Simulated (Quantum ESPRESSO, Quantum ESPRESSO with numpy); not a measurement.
# Sr2SeS (invented, CuAu-ordered zincblende type): polar coupling, polarons and model mobilities, part 2 of 2

Estimate the carrier mobilities of Sr2SeS (invented, CuAu-ordered zincblende type) from masses, dielectric constants, phonons and deformation potentials. The cell was relaxed beforehand at this level; its volume lies 14.1 % under that of the starting entry.

Quantum ESPRESSO 7.5; DFT LDA, scalar-relativistic, plane waves, GBRV ultrasoft pseudopotentials.

So far. Step 5 (Zone-centre phonons and dielectric response): The principal values of the ε∞ are 3.79, 3.79 and 3.81. Mean Born charge (rows field, columns displacement), before the sum rule: S1 -1.99, Se2 -1.90, Sr3 1.94 e. Step 6 (Modes, infrared intensities and the static constant): The highest mode in this list at Γ, 225.6 cm⁻¹, is mostly motion of S (85 % of the kinetic energy). The strongest infrared line lies at 224 cm⁻¹ (E X_5 W_3 I+R), followed by 226 (B_2 X_3 W_2 I+R) and 166 (E X_5 W_3 I+R).

## Step 7: Zone-centre modes with the field of longitudinal waves

File dynmat.in:

```
 &input
    fildyn='g.dyn',
    asr='simple',
    fileig='dynmat.eig',
    q(1)=1.0,
    q(2)=0.0,
    q(3)=0.0,
 /
```

On the command line:

```
> dynmat.x -in dynmat.in > dynmat.out
```

What it wrote:

```text
[banner, memory and clock lines left out]
Program DYNMAT v.7.5

     Reading Dynamical Matrix from file g.dyn
     ...Force constants read
     ...epsilon and Z* read

     Polarizability (A^3 units)
     multiply by 0.517313 for Clausius-Mossotti correction
        32.586161   -0.000000    0.000000
        -0.000000   32.586161    0.000000
         0.000000    0.000000   32.736502

     IR activities are in (D/A)^2/amu units

# mode   [cm-1]    [THz]      IR
    1     -0.00   -0.0000    0.0000
    2      0.00    0.0000    0.0000
    3      0.00    0.0000    0.0000
[...]
freq (    8) =       4.977900 [THz] =     166.044861 [cm-1]
[...]
freq (    9) =       5.268736 [THz] =     175.746101 [cm-1]
[...]
freq (   10) =       6.727218 [THz] =     224.395848 [cm-1]
[...]
freq (   11) =       6.764281 [THz] =     225.632142 [cm-1]
[...]
freq (   12) =       7.914022 [THz] =     263.983351 [cm-1]
[...]
( -0.162700   0.000000     0.000000   0.000000     0.000000   0.000000   )
 ( -0.324822   0.000000    -0.000000   0.000000     0.000000   0.000000   )
 **************************************************************************
```

Run time: 0.45 s. Hardware: 1 thread of Arm Neoverse V1, shared host; peak memory 0.13 GiB.

## Step 8: Zone-centre modes with the field of longitudinal waves

File dynmat.in:

```
 &input
    fildyn='g.dyn',
    asr='simple',
    fileig='dynmat.eig',
    q(1)=0.0,
    q(2)=0.0,
    q(3)=1.0,
 /
```

On the command line:

```
> dynmat.x -in dynmat.in > dynmat.out
```

What it wrote:

```text
[banner, memory and clock lines left out]
Program DYNMAT v.7.5

     Reading Dynamical Matrix from file g.dyn
     ...Force constants read
     ...epsilon and Z* read

     Polarizability (A^3 units)
     multiply by 0.517313 for Clausius-Mossotti correction
        32.586161   -0.000000    0.000000
        -0.000000   32.586161    0.000000
         0.000000    0.000000   32.736502

     IR activities are in (D/A)^2/amu units

# mode   [cm-1]    [THz]      IR
    1     -0.00   -0.0000    0.0000
    2     -0.00   -0.0000    0.0000
    3      0.00    0.0000    0.0000
[...]
freq (    8) =       4.977900 [THz] =     166.044861 [cm-1]
[...]
freq (    9) =       5.127173 [THz] =     171.024072 [cm-1]
[...]
freq (   10) =       6.727218 [THz] =     224.395848 [cm-1]
[...]
freq (   11) =       6.727218 [THz] =     224.395848 [cm-1]
[...]
freq (   12) =       7.922392 [THz] =     264.262540 [cm-1]
[...]
( -0.000000   0.000000    -0.000000   0.000000     0.234821   0.000000   )
 ( -0.000000   0.000000    -0.000000   0.000000     0.234821   0.000000   )
 **************************************************************************
```

The job ended after 0.45 s (1 thread; peak memory 0.13 GiB).

## Step 9: Polaron and mobility models

The masses and dielectric data now enter closed formulas: Feynman's polaron for polar coupling, and, with the potentials and the stiffness, relaxation times for acoustic, polar and impurity scattering.

This step: DFT LDA, scalar-relativistic, plane waves, GBRV ultrasoft pseudopotentials (Quantum ESPRESSO with numpy post-processing).

Parabolic valleys; elastic rates added, polar scattering with in-scattering (Rode's ladder). Electrons at 300 K, model:

```csv
n = N_ionised (cm^-3),mobility (cm²/Vs),|S| (uV/K),conductivity (S/cm),power factor (uW/cm K²)
1.00e15,115,920,0.0184,0.0156
1.00e16,112,724,0.179,0.0939
1.00e17,99.2,536,1.59,0.456
1.00e18,77.5,357,12.4,1.58
1.00e19,64.5,180,103,3.36
1.00e20,55,58,881,2.93
```

Isotropic Froehlich model, one effective LO mode; binding, v, w, mass and radius near 0 K, while the mobility takes v and w at 300 K. Polarons, by row:

```csv
carrier,Froehlich alpha,alpha hw (meV),Feynman binding energy (meV),v,w,model mass v²/w² (band masses),radius (Å),Hellwarth mobility at 300 K (cm²/Vs)
electron,1.13,35.2,35.8,3.08,2.8,1.21,46,80.8
hole,5.05,157,172,4.05,2.07,3.85,4.32,0.377
```

300 K, model. Table of mobility, electron, mobility by carriers:

```csv
carriers (cm^-3),"mobility, electron, mobility (cm²/Vs)"
1.0e15,115
1.0e16,112
1.0e17,99.2
1.0e18,77.5
1.0e19,64.5
1.0e20,55
```

Models at n = N_ionised = 1e16 cm^-3; no intervalley or optical deformation scattering. The electron mobility by temperature; values in cm²/Vs:

```csv
temperature (K),Hellwarth polaron,acoustic,polar optical,impurity,total
100,500,1.1e5,1970,4360,1030
150,198,61800,495,6800,397
200,126,40200,239,9460,215
300,80.8,21900,116,15300,112
400,63.8,14200,83.2,21700,81.4
500,54.7,10200,68.7,28600,67.6
700,44.7,6130,54.8,43700,54
```

Models at n = N_ionised = 1e16 cm^-3; no intervalley or optical deformation scattering. Table of hole mobility, Hellwarth polaron by temperature:

```csv
temperature (K),"hole mobility, Hellwarth polaron (cm²/Vs)"
100,2.14
150,0.817
200,0.531
300,0.377
400,0.331
500,0.31
700,0.287
```

Formulas: α = (e²/4πε₀ħ)(1/ε∞ − 1/ε₀)√(m/2ħω) with the density-of-states mass of one valley; Feynman's variational v and w at temperature (Ōsaka), with Hellwarth's mobility on the conductivity mass; acoustic rate ∝ D² kT g(E)/C; Brooks–Herring impurities; elastic rates added at each energy, and the polar term solved with its in-scattering on Rode's ladder of energies E ± ħω; hydrogenic level 13.6 eV · m/ε₀² on the conductivity mass.

The models took:

| Item | Value |
| --- | --- |
| masses from | DFT LDA, scalar-relativistic, plane waves, GBRV ultrasoft pseudopotentials  |
| coupling from | DFT LDA, scalar-relativistic, plane waves, GBRV ultrasoft pseudopotentials  |
| ε∞ | 3.799  |
| ε static | 5.921  |
| LO energy | 31.1 meV, effective (Hellwarth-Biaggio B) |
| longitudinal modulus | 41.3 GPa |
| potential reference | deepest semicore band  |
| electron DOS mass | 0.328 m_e, one valley and band |
| electron conductivity mass | 0.328 m_e |
| electron valleys or bands | 1  |
| electron deformation potential | 1.37 eV (0.5 at least) |
| hole DOS mass | 6.55 m_e, one valley and band |
| hole conductivity mass | 6.03 m_e |
| hole valleys or bands | 2  |

## Step 10: Results

```yaml
electron_polaron: α = 1.13, binding 35.8 meV, Hellwarth mobility (polar modes) 80.8 cm²/Vs at 300 K
hole_polaron: α = 5.05, binding 172 meV, Hellwarth mobility (polar modes) 0.377 cm²/Vs at 300 K
electron_mobility_model_300_k_1e17_cm_minus3: 99.2 cm²/Vs
```

What this shows: Both carriers couple with intermediate strength. No relaxation-time mobility is given for the hole: its polar coupling is too strong for a scattering picture. The continuum model cannot tell whether a carrier traps itself on a few atoms, as holes do in many halides and oxides. The polaron radius of the hole lies under the size of the cell, where the continuum picture fails. Two models stand side by side: the polaron model dresses the carrier and counts polar modes alone, while the relaxation-time model keeps the bare mass and adds acoustic and impurity scattering, so their mobilities need not agree. Hellwarth's formula also reads low where kT is well under the phonon energy, by about 3kT/2ħω. For electrons at 300 K and 1e16 cm⁻³ the polar optical scattering limits the model's mobility. These are closed-form models on parabolic, isotropic bands, good for trends. They leave out intervalley, optical deformation and piezoelectric scattering, so where polar coupling is weak the mobilities can be several times too high, for holes up to ten times. Semilocal functionals usually give gaps that are too small, and light masses that are too light along with them. Spin–orbit coupling is left out, which can shift and split bands of the heavier elements. The structure was built on a prototype and is not known to exist; its stability against other structures was not tested.

[Launcher and loader lines and one remark on files are left out of these logs.]

[Logs are printed without paths, hosts, clocks, repeated set-up lines and the standing remarks that a program may print on its own settings, such as how far it seeks lower states.]

[Hosts, paths, dates, database ids (printed as entryN), source tags and the programs' standing remarks are cut or masked in the printed files.]
